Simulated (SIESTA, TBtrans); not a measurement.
# Transport through 17 atomic layers of Ge(001), Ge-terminated, between Au(100) leads (relaxed at zero bias, lead layers held), part 2 of 3

Aim: how much does the transmission of 17 atomic layers of Ge(001), Ge-terminated, between Au(100) leads (relaxed at zero bias, lead layers held) hang on the level of theory, and what does each level cost? The current runs along the third cell vector; the first and last atoms are layers of the leads.

SIESTA 5.4.2 and TBtrans 5.4.2; PBE, numerical atomic orbitals (DZP), PseudoDojo norm-conserving files converted to PSML; other levels are named step by step (the session's first sound run).

So far. Step 2 (Relaxing the channel): The path lists 8 of the run's 9 geometries; the energy of the last one is missing from the table. From the first geometry to the last the energy changes by -0.317 eV. Step 3 (The electrode): SIESTA lists orbital radii in bohr. The longest on the lead's atoms, 6.13 bohr, is 3.24 Å, so two such orbitals overlap up to 6.49 Å; the nearest atoms of layers two apart are 10.63 Å apart. The projectors of the pseudopotentials let the Hamiltonian reach a little farther than the overlap.

### Step 4. The junction at zero bias, case PBE, DZP, periodic

This step: PBE, numerical atomic orbitals (DZP), PseudoDojo norm-conserving files converted to PSML; periodic run of the junction (SIESTA 5.4.2).

System of this step: 17 atomic layers of Ge(001), Ge-terminated, between Au(100) leads as built, then relaxed. The cell holds 43 atoms: 26 Au and 17 Ge. Its edges and angles: a = 4.170 Å, b = 4.170 Å, c = 50.805 Å, α = 90.0°, β = 90.0°, γ = 90.0°. Regions: left electrode layer, 8 atoms (8 Au); scattering region, 27 atoms (10 Au and 17 Ge); right electrode layer, 8 atoms (8 Au). The structure's axis is c.

The junction runs as a periodic cell, and its Hamiltonian is saved for the transmission.

File DEV.fdf:

```
SystemLabel DEV
NumberOfAtoms 43
NumberOfSpecies 2
%block ChemicalSpeciesLabel
  1 79 Au
  2 32 Ge
%endblock ChemicalSpeciesLabel
LatticeConstant 1.0 Ang
%block LatticeVectors
  4.170000 0.000000 0.000000
  0.000000 4.170000 0.000000
  0.000000 0.000000 50.804576
%endblock LatticeVectors
AtomicCoordinatesFormat Ang
%block AtomicCoordinatesAndAtomicSpecies
  0.000000 0.000000 1.042500 1
  2.085000 2.085000 1.042500 1
  2.085000 0.000000 3.127500 1
  0.000000 2.085000 3.127500 1
  0.000000 0.000000 5.212500 1
  2.085000 2.085000 5.212500 1
  2.085000 0.000000 7.297500 1
  0.000000 2.085000 7.297500 1
  0.000000 0.000000 9.335938 1
  2.085000 2.085000 9.306532 1
  2.085000 0.000000 11.243130 1
  0.000000 2.085000 11.552949 1
  0.000000 -0.000000 13.076380 2
  2.085000 0.000000 14.533799 2
  2.085000 2.085000 15.944531 2
  0.000000 2.085000 17.343457 2
  -0.000000 -0.000000 18.737554 2
  2.085000 -0.000000 20.141382 2
  2.085000 2.085000 21.544285 2
  0.000000 2.085000 22.951517 2
  -0.000000 0.000000 24.360234 2
  2.085000 -0.000000 25.767826 2
  2.085000 2.085000 27.176312 2
  -0.000000 2.085000 28.577974 2
  -0.000000 -0.000000 29.982493 2
  2.085000 0.000000 31.376299 2
  2.085000 2.085000 32.774598 2
  0.000000 2.085000 34.186157 2
  -0.000000 -0.000000 35.643912 2
  2.085000 -0.000000 37.170839 1
  0.000000 2.085000 37.472376 1
  -0.000000 0.000000 39.388042 1
  2.085000 2.085000 39.432034 1
  2.085000 -0.000000 41.460106 1
  0.000000 2.085000 41.464454 1
  0.000000 0.000000 43.507076 1
  2.085000 2.085000 43.507076 1
  2.085000 0.000000 45.592076 1
  0.000000 2.085000 45.592076 1
  0.000000 0.000000 47.677076 1
  2.085000 2.085000 47.677076 1
  2.085000 0.000000 49.762076 1
  0.000000 2.085000 49.762076 1
%endblock AtomicCoordinatesAndAtomicSpecies
XC.Functional GGA
XC.Authors PBE
PAO.BasisSize DZP
PAO.EnergyShift 0.01 Ry
PAO.SplitNorm 0.15
Mesh.Cutoff 300 Ry
ElectronicTemperature 300 K
Spin non-polarized
MaxSCFIterations 200
SCF.MustConverge true
SCF.DM.Tolerance 0.0001
SCF.H.Tolerance 0.001 eV
SCF.Mixer.Method Pulay
SCF.Mixer.Weight 0.05
SCF.Mixer.History 10
WriteMullikenPop 1
%block kgrid.MonkhorstPack
  6 0 0 0.0
  0 6 0 0.0
  0 0 2 0.0
%endblock kgrid.MonkhorstPack
%block TS.Elecs
  Left
  Right
%endblock TS.Elecs
%block TS.Elec.Left
  HS ELEC.TSHS
  DM-init bulk
  chemical-potential Left
  semi-inf-direction -A3
  electrode-position 1
  bulk true
  Eta 0.0001 eV
  Out-of-core true
  tbt.Out-of-core false
%endblock TS.Elec.Left
%block TS.Elec.Right
  HS ELEC.TSHS
  DM-init bulk
  chemical-potential Right
  semi-inf-direction +A3
  electrode-position end -1
  bulk true
  Eta 0.0001 eV
  Out-of-core true
  tbt.Out-of-core false
%endblock TS.Elec.Right
%block TS.ChemPots
  Left
  Right
%endblock TS.ChemPots
%block TS.ChemPot.Left
  mu V/2
  contour.eq
    begin
      C-Left
      T-Left
    end
%endblock TS.ChemPot.Left
%block TS.Contour.C-Left
  part circle
  from -130.0 eV + V/2 to -10 kT + V/2
  points 40
  method g-legendre
%endblock TS.Contour.C-Left
%block TS.Contour.T-Left
  part tail
  from prev to inf
  points 10
  method g-fermi
%endblock TS.Contour.T-Left
%block TS.ChemPot.Right
  mu -V/2
  contour.eq
    begin
      C-Right
      T-Right
    end
%endblock TS.ChemPot.Right
%block TS.Contour.C-Right
  part circle
  from -130.0 eV - V/2 to -10 kT - V/2
  points 40
  method g-legendre
%endblock TS.Contour.C-Right
%block TS.Contour.T-Right
  part tail
  from prev to inf
  points 10
  method g-fermi
%endblock TS.Contour.T-Right
TS.Elecs.Neglect.Principal true
TS.Contours.Eq.Pole 2.5 eV
%block TS.Contours.nEq
  neq
%endblock TS.Contours.nEq
%block TS.Contour.nEq.neq
  part line
  from -|V|/2 - 5 kT to |V|/2 + 5 kT
  delta 0.02 eV
  method mid-rule
%endblock TS.Contour.nEq.neq
Diag.ParallelOverK true
SaveElectrostaticPotential true
DM.UseSaveDM true
SolutionMethod diagon
TS.HS.Save true
```

Command:

```sh
$ OMP_NUM_THREADS=1 mpirun -n 4 siesta DEV.fdf > periodic.scf0.out
```

The log of the run:

```text
[set-up: chosen lines alone; mixer, timer, moment and ruler lines and repeats of a warning are left out throughout]
                           *  WELCOME TO SIESTA  *
reinit: Reading from file DEV.fdf
reinit: System Label: DEV
Semicore shell(s) with  8 electrons included in the valence for Au
Semicore shell(s) with 10 electrons included in the valence for Ge
# WARNING: This information might be incomplete!
siesta: System type = bulk
initatomlists: Number of atoms, orbitals, and projectors:     43   800   956
redata: Spin configuration                          = none
redata: Mesh Cutoff                                 =   300.0000 Ry
redata: Max. number of SCF Iter                     =      200
Total number of electrons:   732.000000
siesta: k-grid: Number of k-points = 46
Attempting to read DM from file... Failed...
InitMesh: MESH = 48 x 48 x 540 = 1244160
InitMesh: Mesh cutoff (required, used) =   300.000   312.237 Ry
[...]
iscf     Eharris(eV)        E_KS(eV)     FreeEng(eV)     dDmax    Ef(eV) dHmax(eV)
   scf:    1  -111376.318257  -134532.896998  -134533.073287  1.694166 -0.500803766.622461
   scf:    2  3227799.032690   908745.338283   908745.311482 31.054065 -2.772400**********
   scf:    3  -181877.386832  -145650.827925  -145650.865751 31.257099 -1.769052139.836224
   scf:    4  -145840.478721  -145852.021637  -145852.048729  0.553028 -1.764833106.215873
   scf:    5  -146072.079964  -146001.696119  -146001.734424  0.187075 -1.787775 59.781326
   scf:    6  -146045.183529  -146034.862479  -146034.901118  0.083321 -1.791486 44.568756
   scf:    7  -146099.212046  -146083.933180  -146083.966367  0.213456 -1.833479  8.220845
   scf:    8  -146110.293463  -146104.553782  -146104.583742  0.354709 -2.091751 22.425311
   scf:    9  -146105.966753  -146106.144287  -146106.172703  0.114584 -2.192051 22.525923
   scf:   10  -146118.801961  -146113.713251  -146113.739558  0.055317 -2.304055 11.547682
   scf:   11  -146117.341228  -146116.840833  -146116.864663  0.054782 -2.453627  1.906386
   scf:   12  -146116.756529  -146116.855381  -146116.879297  0.019697 -2.496689  2.516711
   scf:   13  -146116.991366  -146116.941013  -146116.965138  0.012424 -2.503901  1.350944
   scf:   14  -146116.976837  -146116.970232  -146116.994565  0.005570 -2.505892  0.372347
   scf:   15  -146116.980736  -146116.976574  -146117.000912  0.004099 -2.511286  0.276340
   scf:   16  -146116.979865  -146116.978822  -146117.003257  0.003104 -2.513901  0.276416
   scf:   17  -146116.985741  -146116.983388  -146117.007876  0.005088 -2.522380  0.152343
   scf:   18  -146116.985563  -146116.984619  -146117.009157  0.002132 -2.523970  0.085298
   scf:   19  -146116.985168  -146116.985005  -146117.009566  0.002063 -2.525845  0.061609
   scf:   20  -146116.985235  -146116.985136  -146117.009688  0.000479 -2.526747  0.050074
   scf:   21  -146116.985475  -146116.985345  -146117.009873  0.001111 -2.528966  0.012350
   scf:   22  -146116.985374  -146116.985360  -146117.009885  0.000172 -2.529228  0.008867
   scf:   23  -146116.985420  -146116.985392  -146117.009912  0.000608 -2.529480  0.005386
   scf:   24  -146116.985412  -146116.985403  -146117.009922  0.000288 -2.529592  0.003557
   scf:   25  -146116.985415  -146116.985409  -146117.009927  0.000205 -2.529693  0.002428
   scf:   26  -146116.985417  -146116.985413  -146117.009931  0.000173 -2.529788  0.002052
   scf:   27  -146116.985419  -146116.985416  -146117.009933  0.000182 -2.529830  0.001597
   scf:   28  -146116.985420  -146116.985418  -146117.009934  0.000104 -2.529863  0.001547
   scf:   29  -146116.985421  -146116.985419  -146117.009935  0.000113 -2.529884  0.000899
   scf:   30  -146116.985420  -146116.985420  -146117.009935  0.000037 -2.529907  0.000682
SCF Convergence by DM+H criterion
max |DM_out - DM_in|         :     0.0000369595
max |H_out - H_in|      (eV) :     0.0006819964
SCF cycle converged after 30 iterations
[...]
siesta: E_KS(eV) =          -146116.9854
[...]
Max    0.289111    constrained
[...]
siesta: Final energy (eV):
siesta:  Band Struct. =  -21938.094603
siesta:       Kinetic =   61111.594785
siesta:       Hartree =  279487.282084
siesta:         Edftu =       0.000000
siesta:       Eso     =       0.000000
siesta:    Ext. field =       0.000000
siesta:         Exch. =  -26912.519584
siesta:         Corr. =   -1603.586816
siesta:     Bulk bias =       0.000000
siesta:   Exch.-corr. =  -28516.106399
siesta:  Ion-electron = -622070.969492
siesta:       Ion-ion =  163871.213603
siesta:       Ekinion =       0.000000
siesta: D3 dispersion =       0.000000
siesta:         Total = -146116.985420
siesta:         Fermi =      -2.529907
[...]
WARNING: BASIS_ENTHALPY and BASIS_HARRIS_ENTHALPY files are deprecated. They will be removed in future releases.
[...]
Job completed
Job completed
```

Run time: 9.9 min. Hardware: 4 MPI ranks of Intel Xeon Gold 6455B (Sapphire Rapids), shared host; peak memory 1.7 GiB.

Numbers from this step:

```yaml
free_energy: -146117.0099 eV
fermi_energy: -2.530 eV
orbitals: 800
lead_step: -0.02875 eV
```

This run is periodic; the leads' self-energies come in only at the next step. Counted from each run's Fermi level, the end layer's on-site energies lie 0.029 eV from those of the bulk electrode, a small step on average.

### Step 5. Transmission at zero bias, case PBE, DZP, periodic

This step: PBE, numerical atomic orbitals (DZP), PseudoDojo norm-conserving files converted to PSML; Hamiltonian of the periodic cell between leads' self-energies (TBtrans 5.4.2).

With the Hamiltonian fixed, the transmission follows on an energy grid along the real axis; no further self-consistency is needed.

File TBT.fdf:

```
TS.Voltage 0 eV
TBT.HS DEV.TSHS
%block TBT.k
  12 0 0 0.0
  0 12 0 0.0
  0 0 1 0.0
%endblock TBT.k
%block TBT.Contour.line
  from -1.02 eV to 1.02 eV
  delta 0.04 eV
  method mid-rule
%endblock TBT.Contour.line
TBT.T.Bulk true
TBT.DOS.Gf true
TBT.T.Eig 0
TBT.Elecs.Eta 0.0001 eV
%include DEV.fdf
```

Command:

```sh
$ OMP_NUM_THREADS=1 mpirun -n 4 tbtrans TBT.fdf > periodic.tbt0.out
```

The log of the run:

```text
[set-up: chosen lines alone; mixer, timer, moment and ruler lines and repeats of a warning are left out throughout]
                           *  WELCOME TO TBtrans  *
reinit: Reading from file TBT.fdf
reinit: System Label: DEV
tbt: Number of transport k-points = 74
tbt: Electronic temperature (reference)             =  300.0000 K
tbt: No applied bias
tbt:           >> Electrodes <<
tbt: >> Left
tbt:   Chemical shift                               =    0.000000 eV
tbt:   Electronic temperature                       =  300.000000 K
tbt:   Electrode self-energy imaginary Eta          =  0.1000E-03 eV
tbt: >> Right
tbt:   Chemical shift                               =    0.000000 eV
tbt:   Electronic temperature                       =  300.000000 K
tbt:   Electrode self-energy imaginary Eta          =  0.1000E-03 eV
ts:              >> TBtrans contour <<
 Left principal cell is perfect!
 Right principal cell is perfect!
Region (27): [A]-device
  [ 9 -- 35 ]
  [ 1 -- 8 ]
  [ 9 -- 14 ]
  [ 36 -- 43 ]
  [ 30 -- 35 ]
Region (6): [TRI] device region
tbt: [memory] sum of electrode and sparse: 13.663 MB
tbt: Estimated file size of DEV.TBT.nc: 11.571 MB
[...]
Currents (ensure entire Fermi function window):
Left -> Right, V [V] / I [A]:  0.00000     V /  0.00000     A
Left -> Right, V [V] / P [W]:  0.00000     V /  0.00000     W
```

The job ended after 4 min (4 MPI ranks; peak memory 0.26 GiB).

This step gave:

```yaml
transmission_at_the_fermi_level: 0.07954
open_channels_of_the_lead: 1.923
conductance: 0.07960 G₀
conductance_per_area: 3.55e13 S/m²
thermopower: -20.54 μV/K
```

One spin. Transmission against energy, zero at the Fermi level:

energy (eV), transmission and a bar from the least value:
```
   -1.000      0.216 ################
   -0.920      0.206 ###############
   -0.880      0.218 ################
   -0.800      0.169 ###########
   -0.720      0.133 ########
   -0.600      0.061 ##
   -0.520      0.100 #####
   -0.480      0.105 ######
   -0.440      0.088 ####
   -0.320      0.059 #
   -0.240      0.045 
   -0.160      0.046 
   -0.040      0.070 ##
    0.000      0.080 ###
    0.040      0.090 ####
    0.160      0.105 ######
    0.240      0.108 ######
    0.320      0.114 ######
    0.440      0.145 #########
    0.520      0.138 #########
    0.600      0.150 ##########
    0.720      0.201 ##############
    0.800      0.261 ####################
    0.920      0.362 #############################
    1.000      0.370 ##############################
```

At the mean Fermi level; k in fractions of b1, b2. Transmission by k, the first 40 of 74 rows:

```tsv
k1	k2	weight	t
-0.4167	0	0.01389	0.7639
-0.3333	0	0.01389	0.4042
-0.25	0	0.01389	0.2756
-0.1667	0	0.01389	0.4759
-0.08333	0	0.01389	0.01898
0	0	0.006944	0.05582
0.5	0	0.006944	0.9775
-0.4167	0.08333	0.01389	0.0124
-0.3333	0.08333	0.01389	0.01147
-0.25	0.08333	0.01389	0.03292
-0.1667	0.08333	0.01389	0.05942
-0.08333	0.08333	0.01389	0.1417
0	0.08333	0.01389	0.02343
0.08333	0.08333	0.01389	0.1417
0.1667	0.08333	0.01389	0.05942
0.25	0.08333	0.01389	0.03292
0.3333	0.08333	0.01389	0.01147
0.4167	0.08333	0.01389	0.0124
0.5	0.08333	0.01389	0.009811
-0.4167	0.1667	0.01389	1.58e-5
-0.3333	0.1667	0.01389	5.97e-5
-0.25	0.1667	0.01389	3.37e-4
-0.1667	0.1667	0.01389	0.005833
-0.08333	0.1667	0.01389	0.05937
0	0.1667	0.01389	0.4894
0.08333	0.1667	0.01389	0.05937
0.1667	0.1667	0.01389	0.005833
0.25	0.1667	0.01389	3.37e-4
0.3333	0.1667	0.01389	5.97e-5
0.4167	0.1667	0.01389	1.58e-5
0.5	0.1667	0.01389	9.14e-6
-0.4167	0.25	0.01389	4.07e-5
-0.3333	0.25	0.01389	4.37e-5
-0.25	0.25	0.01389	1.14e-4
-0.1667	0.25	0.01389	2.95e-4
-0.08333	0.25	0.01389	0.03113
0	0.25	0.01389	0.2793
0.08333	0.25	0.01389	0.03113
0.1667	0.25	0.01389	2.95e-4
0.25	0.25	0.01389	1.14e-4
```

Mulliken DOS an atom, one spin over height of the atomic layer and energy from the Fermi level.

Ten even steps from '0' (0.018 states/eV) to '9' (0.269 states/eV), each cell a mean:
```
5475444444444444457445
4475433333333333457444
4455333222222233355444
5695432211111122357544
4574321110101112347444
4474221100000111246444
5573211000000011237545
5563211000000011236455
5563211000000011236555
4453211000000011235444
4453211000000011235444
4453210000000001235445
4452210000000001225445
5553211111111111235555
5552210000000001225555
5552210000000001226657
5552211111111111235544
4553221111111112235544
5563332322322323336544
4553221111111112235545
4453222221212222235444
5564333333333333346655
```
Columns: height of the atomic layer (Å) from 9.32 to 41.5 (not evenly spaced); rows upwards: energy from the Fermi level (eV) from -1 to 1.

One spin. Open channels of the lead against energy, zero at the Fermi level:

```tsv
energy (eV)	open channels of the lead
-1.000	1.62
-0.920	1.62
-0.880	1.56
-0.800	1.62
-0.720	1.67
-0.640	1.70
-0.600	1.70
-0.520	1.76
-0.440	1.78
-0.360	1.78
-0.320	1.76
-0.240	1.81
-0.160	1.81
-0.120	1.87
-0.040	1.92
0.000	1.92
0.040	1.92
0.120	1.87
0.160	1.92
0.240	1.92
0.320	1.98
0.360	1.98
0.440	1.98
0.520	1.92
0.600	1.98
0.640	1.98
0.720	2.01
0.800	2.06
0.880	2.06
0.920	2.06
1.000	2.15
```

One spin; device region. Density of states, device against energy, zero at the Fermi level; read off at these points:

energy (eV), density of states, device (states/eV) and a bar from the least value:
```
   -1.000       3.71 #####################
   -0.920       2.93 ##########
   -0.800       2.79 #######
   -0.720       3.88 ########################
   -0.600       2.96 ##########
   -0.520       2.66 #####
   -0.440       2.56 ####
   -0.400       2.99 ##########
   -0.320       2.44 ##
   -0.240       3.20 ##############
   -0.160       2.30 
   -0.040       2.34 #
    0.000       2.41 ##
    0.040       2.46 ##
    0.160       2.49 ###
    0.240       2.98 ##########
    0.320       2.70 ######
    0.440       2.89 #########
    0.520       2.64 #####
    0.600       2.91 #########
    0.680       3.88 ########################
    0.720       2.79 #######
    0.800       3.17 #############
    0.920       3.63 ####################
    1.000       4.27 ##############################
```

The conductance is 0.0796 G0. The thermopower is negative, since T(E) rises through the Fermi level. By hand: With G0 = 2e²/h = 77.48 µS, G = 0.0796 × 77.48 µS = 6.17 µS, a resistance of 162 kΩ a cell. Mott's formula S = −(π²k²T/3e) d ln T/dE has the factor 7.33 µV/K × eV at 300 K; T(−0.05 eV) = 0.06789 and T(+0.05 eV) = 0.09204 give a slope of 3.04 per eV and S ≈ -22.3 µV/K, against -20.5 from the full integral. Per area that is a resistance of 0.0282 Ω µm².

[end of part 2 of 3]

[Logs are printed without paths, hosts, clocks, repeated set-up lines and the standing remarks that a program may print on its own settings, such as how far it seeks lower states.]

[Hosts, paths, dates, database ids (printed as entryN), source tags and the programs' standing remarks are cut or masked in the printed files.]

[The hand estimate by Mott's formula is printed only where it lies within 25 % of the full integral.]
